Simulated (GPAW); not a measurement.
# Core-hole calculation of the P K edge in AsP (R3m)

What does one-electron theory with a core hole give for the P K edge of AsP (R3m)?

Calculated with GPAW 26.7.0; X-ray absorption from dipole matrix elements to empty bands, plane-wave PAW LDA.

## Step 1: The structure

Symmetry: R3m, No. 160, trigonal system. The conventional cell has a = 3.685 Å, b = 3.685 Å, c = 9.979 Å, α = 90.00°, β = 90.00°, γ = 120.00°. As has 3 P at 2.45 Å nearest. P has 3 As at 2.45 Å nearest. Farther neighbours are not listed.

Structure file:

```cif
data_structure
_symmetry_space_group_name_H-M 'R3m:H'
_symmetry_Int_Tables_number 160
_cell_length_a 3.6853
_cell_length_b 3.6853
_cell_length_c 9.9788
_cell_angle_alpha 90.000
_cell_angle_beta 90.000
_cell_angle_gamma 120.000
_cell_volume 117.37
loop_
_atom_site_label
_atom_site_type_symbol
_atom_site_symmetry_multiplicity
_atom_site_Wyckoff_symbol
_atom_site_fract_x
_atom_site_fract_y
_atom_site_fract_z
_atom_site_occupancy
As1 As 3 a 0.00000 0.00000 0.22748 1
P1 P 3 a 0.66667 0.33333 0.10586 1
```

## Step 2: Ground state of the crystal

A plain self-consistent run shows whether there is a gap, which decides the set-up of the core-hole run.

scf.py

```python
import numpy as np
from ase import Atoms
from ase.parallel import parprint, paropen
from gpaw import GPAW, PW, FermiDirac, Mixer, MixerDif, setup_paths
from gpaw.test import gen
setup_paths.insert(0, '.')
gen('P', name='nch1s', xcname='LDA', corehole=(1, 0, 0), write_xml=True)
from gpaw.mpi import world
world.barrier()

atoms = Atoms('AsP',
    cell=[[1.84263222, 1.06384421, 3.32627463],
     [-1.84263222, 1.06384421, 3.32627463],
     [0, -2.12768841, 3.32627463]],
    scaled_positions=[[0.772523, 0.772523, 0.772523],
     [0.227477, 0.227477, 0.227477]],
    pbc=True)
atoms.calc = calc = GPAW(legacy_gpaw=True, mode=PW(430), xc='LDA', setups={1: 'nch1s'},
    kpts={'size': (8, 8, 8), 'gamma': True}, occupations=FermiDirac(0.05),
    charge=0, mixer=Mixer(0.1, 5, 50), maxiter=150,
    convergence={'density': 0.0001}, txt='scf.txt')
energy = atoms.get_potential_energy() + calc.get_reference_energy()
ef = calc.get_fermi_level()
out = dict(energy=energy, fermi=ef, forces=atoms.get_forces().tolist())
parprint(f'all-electron energy {energy:.4f} eV, Fermi level {ef:.4f} eV')
ev = np.array([[calc.get_eigenvalues(k, s) for k in range(len(calc.get_ibz_k_points()))] for s in range(calc.get_number_of_spins())])
out['homo'], out['lumo'], out['counts'] = ev[ev < ef].max(), ev[ev > ef].min(), sorted(set((ev < ef).sum((0, 2)).tolist()))
out['filled'] = (ev[:, 0] < ef).sum(1).tolist()
import json
with paropen('out.json', 'w') as f:
    json.dump(out, f)
```

Run with:

```
$ OMP_NUM_THREADS=1 mpirun -n 4 gpaw python scf.py
```

Numbers of over 12 decimals in the logs are rounded to 6 here.

Log:

```text
Input parameters:
  convergence: {density: 0.0001}
  kpts: {gamma: True,
         size: (8, 8, 8)}
  maxiter: 150
  mixer: {backend: pulay,
          beta: 0.1,
          method: separate,
          nmaxold: 5,
          weight: 50}
  mode: {ecut: 430.0,
         name: pw}
  occupations: {fixmagmom: False,
                name: fermi-dirac,
                width: 0.05}
  setups: {1: nch1s}

Initialize ...

[... PAW data sets ...]

Reference energy: -70692.513634  # eV

Spin-paired calculation

[... convergence settings ...]
Symmetries present (total): 2
  [... symmetry matrices ...]

512 k-points: 8 x 8 x 8 Monkhorst-Pack grid + [1/16,1/16,1/16]
150 k-points in the irreducible part of the Brillouin zone
       k-points in crystal coordinates                weights
   0:     0.00000000    0.00000000    0.00000000          1/512
   1:     0.00000000    0.00000000    0.12500000          2/512
   2:     0.00000000    0.00000000    0.25000000          2/512
   3:     0.00000000    0.00000000    0.37500000          2/512
   4:     0.00000000    0.00000000    0.50000000          1/512
   5:     0.12500000   -0.12500000    0.00000000          2/512
   6:     0.12500000   -0.12500000    0.12500000          4/512
   7:     0.12500000   -0.12500000    0.25000000          4/512
   8:     0.12500000   -0.12500000    0.37500000          4/512
   9:     0.12500000   -0.12500000    0.50000000          2/512
          ...
 149:     0.50000000    0.50000000    0.50000000          1/512

Wave functions: Plane wave expansion
  Cutoff energy: 430.000 eV
  Number of coefficients (min, max): 773, 810
  Pulay-stress correction: 0.000000 eV/Ang^3 (de/decut=0.000000)
  Using FFTW library
  Wavefunction extrapolation:
    Improved wavefunction reuse through dual PAW basis

Occupation numbers: Fermi-Dirac:
  width: 0.0500  # eV

Eigensolver
   Davidson(niter=2)

Densities:
  Coarse grid: 20*20*20 grid
  Fine grid: 40*40*40 grid
  Total Charge: 0.000000

Density mixing:
  Method: separate
  Backend: pulay
  Linear mixing parameter: 0.1
  old densities: 5
  Width of damping distribution: 1.1
  Damping of long wavelength oscillations: 50

[... Hamiltonian set-up ...]
Number of atoms: 2
Number of atomic orbitals: 8
Number of bands in calculation: 8
Number of valence electrons: 10
Bands to converge: occupied

... initialized

Initializing position-dependent things.

Density initialized from atomic densities
Creating initial wave functions:
  8 bands from LCAO basis set

       As

       P

Atomic positions and initial magnetic moments

Positions:
   0 As    -0.000000    0.000000    7.708871    ( 0.0000,  0.0000,  0.0000)
   1 P      0.000000    0.000000    2.269953    ( 0.0000,  0.0000,  0.0000)

Unit cell:
           periodic     x           y           z      points  spacing
  1. axis:    yes    1.842632    1.063844    3.326275    20     0.1520
  2. axis:    yes   -1.842632    1.063844    3.326275    20     0.1520
  3. axis:    yes    0.000000   -2.127688    3.326275    20     0.1520

  Lengths:   3.948564   3.948564   3.948564
  Angles:   55.635256  55.635256  55.635256

Effective grid spacing dv^(1/3) = 0.1697

iter:   1   -11.349426
iter:   2   -11.344111   -1.99  -1.11
iter:   3   -11.313936   -2.52  -1.16
iter:   4   -11.308205   -4.08  -1.57
iter:   5   -11.303519   -3.38  -1.65
iter:   6   -11.303285c  -4.72  -2.42
iter:   7   -11.303198c  -5.03  -2.60
iter:   8   -11.303184c  -6.21  -3.18
iter:   9   -11.303183c  -6.80  -3.48
iter:  10   -11.303184c  -7.54c -3.93
iter:  11   -11.303184c  -9.12c -4.29c

Converged after 11 iterations.

Dipole moment: (-0.000000, -0.000000, 1.168073) |e|*Ang

Energy contributions relative to reference atoms: (reference = -70692.513634)

Kinetic:        +11.441751
Potential:      -11.524830
External:        +0.000000
XC:             -11.198966
Entropy (-ST):   -0.001661
Local:           -0.020308
SIC:             +0.000000
--------------------------
Free energy:    -11.304014
Extrapolated:   -11.303184

Showing only first 2 kpts
 Kpt  Band  Eigenvalues  Occupancy
  0     3      4.75864    2.00000
  0     4      4.75864    2.00000
  0     5      8.67624    0.00000
  0     6      9.91415    0.00000

  1     3      4.62217    2.00000
  1     4      5.09005    2.00000
  1     5      8.89303    0.00000
  1     6      9.65849    0.00000

Fermi level: 7.18861

No gap
No difference between direct/indirect transitions

Forces in eV/Ang:
  0 As    0.00000    0.00000    0.09654
  1 P     0.00000   -0.00000   -0.09878
Scalar-relativistic atomic LDA calculation for P (Phosphorus, Z=15)
Core hole in 1s state (1s occupation: 2.0)
450 radial gridpoints.
|------------------------------------------------|
|------------------------------------------------|
[... the atom generator's iteration count ...]

Energy contributions:
-------------------------
Kinetic:     +341.479749
XC:           -21.839194
Potential:   -660.402537
-------------------------
Total:       -340.761981

state      eigenvalue         ekin         rmax
-----------------------------------------------
1s^2.0 :   -76.281580   106.327718        0.068
2s^2.0 :    -6.362337    15.621703        0.420
2p^6.0 :    -4.575935    14.804944        0.354
3s^2.0 :    -0.515028     2.181743        1.565
3p^3.0 :    -0.205646     1.462587        1.827
-----------------------------------------------
(units: Bohr and Hartree)

Generating PAW setup
Kinetic energy of the core from tauc = 333.550059
Cutoffs:
rc(s)=1.800
rc(p)=1.800
rc(d)=1.800
rc(vbar)=1.620
rc(comp)=1.800
rc(nct)=1.800

Kinetic energy of the core states: 332.728503
Charge: 0.0
Core electrons: 10.0
Valence electrons: 5.0
Pseudo-core charge: 0.181656
Shape function alpha=3.086
Pseudo-electron charge 5.454854
state    eigenvalue         norm
--------------------------------
3s(2) :    -0.515028     1.126397
*s    :     0.484972
3p(3) :    -0.205646     1.006802
*p    :     0.794354
*d    :     0.000000
--------------------------------

Diagonalizing with gridspacing h=0.050

state   all-electron     PAW
-------------------------------
3s:      -0.515028    -0.515337
3p:      -0.205646    -0.205904
*d:                    0.038554
*f:                    0.072541
-------------------------------
all-electron energy -70703.8168 eV, Fermi level 7.1886 eV
```

The job ended after 5.5 s (4 MPI ranks of Arm Neoverse V1, shared host; peak memory 0.17 GiB; 22 s of CPU time).

The mesh shows no gap, so the system is treated as a metal and the core electron is put at the Fermi level (neutral cell).

## Step 3: Spectrum without a core hole, P atom 2

This cheap baseline ignores the attraction of the hole: it shows the absorber's empty states as they are in the ground state. The data set with a hole of occupation 0 only carries the core orbital.

The absorber has 3 As at 2.45 Å and 3 As at 3.00 Å (distorted octahedral, site symmetry 3m).

xas.py

```python
import numpy as np
from ase import Atoms
from ase.parallel import parprint, paropen
from gpaw import GPAW, PW, FermiDirac, Mixer, MixerDif, setup_paths
from gpaw.test import gen
setup_paths.insert(0, '.')
gen('P', name='nch1s', xcname='LDA', corehole=(1, 0, 0), write_xml=True)
from gpaw.mpi import world
world.barrier()

atoms = Atoms('AsP',
    cell=[[1.84263222, 1.06384421, 3.32627463],
     [-1.84263222, 1.06384421, 3.32627463],
     [0, -2.12768841, 3.32627463]],
    scaled_positions=[[0.772523, 0.772523, 0.772523],
     [0.227477, 0.227477, 0.227477]],
    pbc=True)
atoms.calc = calc = GPAW(legacy_gpaw=True, mode=PW(430), xc='LDA', setups={1: 'nch1s'},
    kpts={'size': (11, 11, 11), 'gamma': True}, occupations=FermiDirac(0.1),
    charge=0, mixer=Mixer(0.1, 5, 50), maxiter=150,
    convergence={'density': 0.0001}, txt='scf.txt')
energy = atoms.get_potential_energy() + calc.get_reference_energy()
ef = calc.get_fermi_level()
out = dict(energy=energy, fermi=ef, forces=atoms.get_forces().tolist())
parprint(f'all-electron energy {energy:.4f} eV, Fermi level {ef:.4f} eV')
ev = np.array([[calc.get_eigenvalues(k, s) for k in range(len(calc.get_ibz_k_points()))] for s in range(calc.get_number_of_spins())])
out['homo'], out['lumo'], out['counts'] = ev[ev < ef].max(), ev[ev > ef].min(), sorted(set((ev < ef).sum((0, 2)).tolist()))
out['filled'] = (ev[:, 0] < ef).sum(1).tolist()

from ase.units import Ha
from gpaw.xas import dipole_matrix_elements
nb = int(calc.get_number_of_electrons() / 2) + 27
top = nb
nscf = calc.fixed_density(kpts={'size': (10, 10, 10), 'gamma': True},
    convergence={'eigenstates': 1.0}, txt='nscf.txt')
nscf.diagonalize_full_hamiltonian(nbands=nb)
cell = atoms.cell.array
ops = [cell.T @ U.T @ np.linalg.inv(cell.T) for U in nscf.wfs.kd.symmetry.op_scc]
E = np.arange(-25, 34, 0.1)
fwhm = np.interp(E, [4, 25], [0.9, 3.5])
Y, X, zero, highest = 0, 0, 1e9, 1e9
for spin in range(nscf.get_number_of_spins()):
    wfs = nscf.wfs
    A = dipole_matrix_elements(wfs.setups[1])
    eps = np.zeros((wfs.kd.nibzkpts, nb))
    d = np.zeros((3, A.shape[1], wfs.kd.nibzkpts, nb), complex)
    for kpt in wfs.kpt_u:
        if kpt.s == spin and 1 in kpt.P_ani:
            eps[kpt.k] = kpt.eps_n * Ha
            d[:, :, kpt.k] = (kpt.weight * wfs.nspins / 2) ** 0.5 * np.inner(A, kpt.P_ani[1])
    world.sum(eps)
    world.sum(d)
    T = np.einsum('amkn,bmkn->abkn', d, d.conj()).real
    T = sum(np.einsum('ai,ijkn,bj->abkn', R, T, R) for R in ops) / len(ops)
    empty = eps > ef
    zero, highest = min(zero, eps[empty].min()), min(highest, eps[:, top - 1].min())
    lines = [(eps, T, empty)] if spin == 0 else lines + [(eps, T, empty)]
for eps, T, empty in lines:
    f = np.einsum('aakn->akn', T).reshape(3, -1)
    x = eps.ravel() - zero
    w = np.interp(x, E, fwhm) / 2.35482
    g = np.exp(-0.5 * ((E[:, None] - x) / w) ** 2) / (w * (2 * np.pi) ** 0.5)
    Y = Y + (f * empty.ravel()) @ g.T
    X = X + (f * ~empty.ravel()) @ g.T
out.update(E=E.round(2).tolist(), xas=Y.tolist(), xes=X.tolist(), zero=zero, valid=highest - zero, nk=len(eps), nb=nb)
for i in range(0, len(E), 10):
    parprint(f'{E[i]:7.2f}', *(f'{v:10.3e}' for v in Y[:, i]))
import json
with paropen('out.json', 'w') as f:
    json.dump(out, f)
```

Run with:

```
$ OMP_NUM_THREADS=1 mpirun -n 4 gpaw python xas.py
```

Log:

```text
Input parameters:
  convergence: {density: 0.0001}
  kpts: {gamma: True,
         size: (11, 11, 11)}
  maxiter: 150
  mixer: {backend: pulay,
          beta: 0.1,
          method: separate,
          nmaxold: 5,
          weight: 50}
  mode: {ecut: 430.0,
         name: pw}
  occupations: {fixmagmom: False,
                name: fermi-dirac,
                width: 0.1}
  setups: {1: nch1s}

Initialize ...

[...]
*p    :     0.794354
*d    :     0.000000
--------------------------------

Diagonalizing with gridspacing h=0.050

state   all-electron     PAW
-------------------------------
3s:      -0.515028    -0.515337
3p:      -0.205646    -0.205904
*d:                    0.038554
*f:                    0.072541
-------------------------------
all-electron energy -70703.8074 eV, Fermi level 7.0997 eV
[...]
32.00  4.482e-06  4.482e-06  4.696e-06
  33.00  4.608e-06  4.608e-06  4.389e-06
[key lines of the parts left out:]
Converged after 11 iterations.
Dipole moment: (-0.000000, -0.000000, 1.166223) |e|*Ang
Free energy:    -11.296492
Fermi level: 7.09967
```

The job ended after 91 s (4 MPI ranks; peak memory 0.3 GiB; 6.1 min of CPU time).

The P K spectrum, P atom 2, no core hole (energy from the lowest empty level; intensity scaled to a mean of 1 over the first 20 eV; polarised curves are means over the symmetry-equivalent atoms):

```tsv
E (eV)	isotropic	ε ⊥ c	ε ∥ c
-2.0	0.00	0.00	0.00
-1.5	0.00	0.00	0.00
-1.0	0.00	0.00	0.00
-0.5	0.03	0.03	0.03
0.0	0.32	0.35	0.26
0.5	1.09	1.22	0.83
1.0	1.68	1.83	1.39
1.5	1.91	1.82	2.07
2.0	2.10	1.93	2.45
2.5	1.95	1.95	1.95
3.0	1.86	2.03	1.53
3.5	1.93	2.14	1.52
4.0	1.77	1.95	1.41
4.5	1.54	1.64	1.34
5.0	1.42	1.42	1.42
5.5	1.51	1.39	1.73
6.0	1.50	1.36	1.77
6.5	1.19	1.12	1.32
7.0	0.77	0.78	0.75
7.5	0.51	0.56	0.40
8.0	0.40	0.46	0.27
8.5	0.35	0.41	0.23
9.0	0.35	0.40	0.25
9.5	0.41	0.46	0.32
10.0	0.50	0.54	0.41
10.5	0.59	0.61	0.53
11.0	0.69	0.70	0.68
11.5	0.81	0.81	0.81
12.0	0.90	0.91	0.86
12.5	0.92	0.95	0.84
13.0	0.87	0.91	0.80
13.5	0.80	0.83	0.75
14.0	0.74	0.75	0.73
14.5	0.71	0.70	0.72
15.0	0.69	0.68	0.73
15.5	0.70	0.67	0.75
16.0	0.71	0.68	0.77
16.5	0.73	0.70	0.80
17.0	0.76	0.72	0.83
17.5	0.77	0.73	0.85
18.0	0.78	0.74	0.85
18.5	0.79	0.77	0.83
19.0	0.80	0.80	0.81
19.5	0.82	0.83	0.80
20.0	0.83	0.86	0.79
20.5	0.83	0.85	0.79
21.0	0.81	0.83	0.77
21.5	0.79	0.81	0.75
22.0	0.76	0.78	0.72
22.5	0.74	0.76	0.70
23.0	0.71	0.73	0.68
23.5	0.69	0.70	0.68
24.0	0.67	0.67	0.67
24.5	0.65	0.64	0.67
25.0	0.63	0.61	0.67
25.5	0.62	0.59	0.67
26.0	0.61	0.57	0.67
26.5	0.60	0.56	0.67
27.0	0.59	0.54	0.67
27.5	0.58	0.54	0.67
28.0	0.58	0.53	0.67
28.5	0.59	0.54	0.69
29.0	0.62	0.57	0.73
29.5	0.67	0.61	0.78
30.0	0.73	0.67	0.84
30.5	0.79	0.74	0.89
```

Main maxima below 24 eV (height): 2.0 eV (2.10), 3.5 eV (1.93), 5.8 eV (1.54), 12.4 eV (0.92) and 20.1 eV (0.84). A K edge sees empty p states on the absorber.

The same matrix elements for filled bands give the P K emission of P atom 2 (ground-state approximation; energy from the lowest empty level, largest value 1):

```tsv
E (eV)	emission
-24.00	0.00
-23.25	0.00
-22.50	0.00
-21.75	0.00
-21.00	0.00
-20.25	0.00
-19.50	0.00
-18.75	0.00
-18.00	0.00
-17.25	0.00
-16.50	0.00
-15.75	0.00
-15.00	0.00
-14.25	0.02
-13.50	0.04
-12.75	0.06
-12.00	0.05
-11.25	0.02
-10.50	0.05
-9.75	0.07
-9.00	0.05
-8.25	0.03
-7.50	0.03
-6.75	0.21
-6.00	0.44
-5.25	0.57
-4.50	0.81
-3.75	0.95
-3.00	1.00
-2.25	0.86
-1.50	0.61
-0.75	0.39
0.00	0.08
0.75	0.00
1.50	0.00
2.25	0.00
3.00	0.00
```

Emission maxima: -3.0 eV (1.00).

## Step 4: Supercell without a hole, the energy reference

The photon energy needs a difference of total energies, so the cell and mesh of the coming hole run are first run without a hole.

scf.py, as its differences from that of step 2:

```diff
@@ -10,11 +10,23 @@
 
-atoms = Atoms('AsP',
-    cell=[[1.84263222, 1.06384421, 3.32627463],
-     [-1.84263222, 1.06384421, 3.32627463],
-     [0, -2.12768841, 3.32627463]],
-    scaled_positions=[[0.772523, 0.772523, 0.772523],
-     [0.227477, 0.227477, 0.227477]],
+atoms = Atoms('As7P7',
+    cell=[[-3.68526443, -4.25537682, -3.32627463],
+     [-5.52789665, 1.06384421, 3.32627463],
+     [-1.84263222, 5.31922103, -3.32627463]],
+    scaled_positions=[[0.227477, 0.772523, 0.227477],
+     [0.51319129, 0.20109443, 0.37033414],
+     [0.08461986, 0.05823729, 0.65604843],
+     [0.65604843, 0.91538014, 0.94176271],
+     [0.79890557, 0.62966586, 0.51319129],
+     [0.37033414, 0.48680871, 0.79890557],
+     [0.94176271, 0.34395157, 0.08461986],
+     [0.772523, 0.227477, 0.772523],
+     [0.05823729, 0.65604843, 0.91538014],
+     [0.62966586, 0.51319129, 0.20109443],
+     [0.20109443, 0.37033414, 0.48680871],
+     [0.34395157, 0.08461986, 0.05823729],
+     [0.91538014, 0.94176271, 0.34395157],
+     [0.48680871, 0.79890557, 0.62966586]],
     pbc=True)
-atoms.calc = calc = GPAW(legacy_gpaw=True, mode=PW(430), xc='LDA', setups={1: 'nch1s'},
-    kpts={'size': (8, 8, 8), 'gamma': True}, occupations=FermiDirac(0.05),
+atoms.calc = calc = GPAW(legacy_gpaw=True, mode=PW(430), xc='LDA', setups={7: 'nch1s'},
+    kpts={'size': (4, 4, 4), 'gamma': True}, occupations=FermiDirac(0.1),
     charge=0, mixer=Mixer(0.1, 5, 50), maxiter=150,
```

Run with:

```
$ OMP_NUM_THREADS=1 mpirun -n 4 gpaw python scf.py
```

Log:

```text
Input parameters:
  convergence: {density: 0.0001}
  kpts: {gamma: True,
         size: (4, 4, 4)}
  maxiter: 150
  mixer: {backend: pulay,
          beta: 0.1,
          method: separate,
          nmaxold: 5,
          weight: 50}
  mode: {ecut: 430.0,
         name: pw}
  occupations: {fixmagmom: False,
                name: fermi-dirac,
                width: 0.1}
  setups: {7: nch1s}

Initialize ...

[...]
3s(2) :    -0.515028     1.126397
*s    :     0.484972
3p(3) :    -0.205646     1.006802
*p    :     0.794354
*d    :     0.000000
--------------------------------

Diagonalizing with gridspacing h=0.050

state   all-electron     PAW
-------------------------------
3s:      -0.515028    -0.515337
3p:      -0.205646    -0.205904
*d:                    0.038554
*f:                    0.072541
-------------------------------
all-electron energy -494926.5993 eV, Fermi level 7.1219 eV
[key lines of the parts left out:]
Converged after 11 iterations.
Dipole moment: (0.000000, -0.000000, 0.096483) |e|*Ang
Free energy:    -79.036809
Fermi level: 7.12193
```

Wall time 33 s (4 MPI ranks); peak memory 0.3 GiB; 2.2 min of CPU time.

Reference energy: -494926.599 eV with the cores included.

(Part 1 of 2 ends here.)

[Banner, clock and machine lines of the logs are left out without a mark of their own.]

[Logs are printed without paths, hosts, clocks, repeated set-up lines and the standing remarks that a program may print on its own settings, such as how far it seeks lower states.]

[Hosts, paths, dates, database ids (printed as entryN), source tags and the programs' standing remarks are cut or masked in the printed files.]

[Lists of maxima count a maximum above −3 eV only where it reaches 4 % of the highest in the window and stands out from its surroundings by 2 % of it (1.5 % where it reaches 55 %); shoulders and weaker maxima are passed over, and of the rest the first, up to two pre-edge ones and the few strongest are named.]
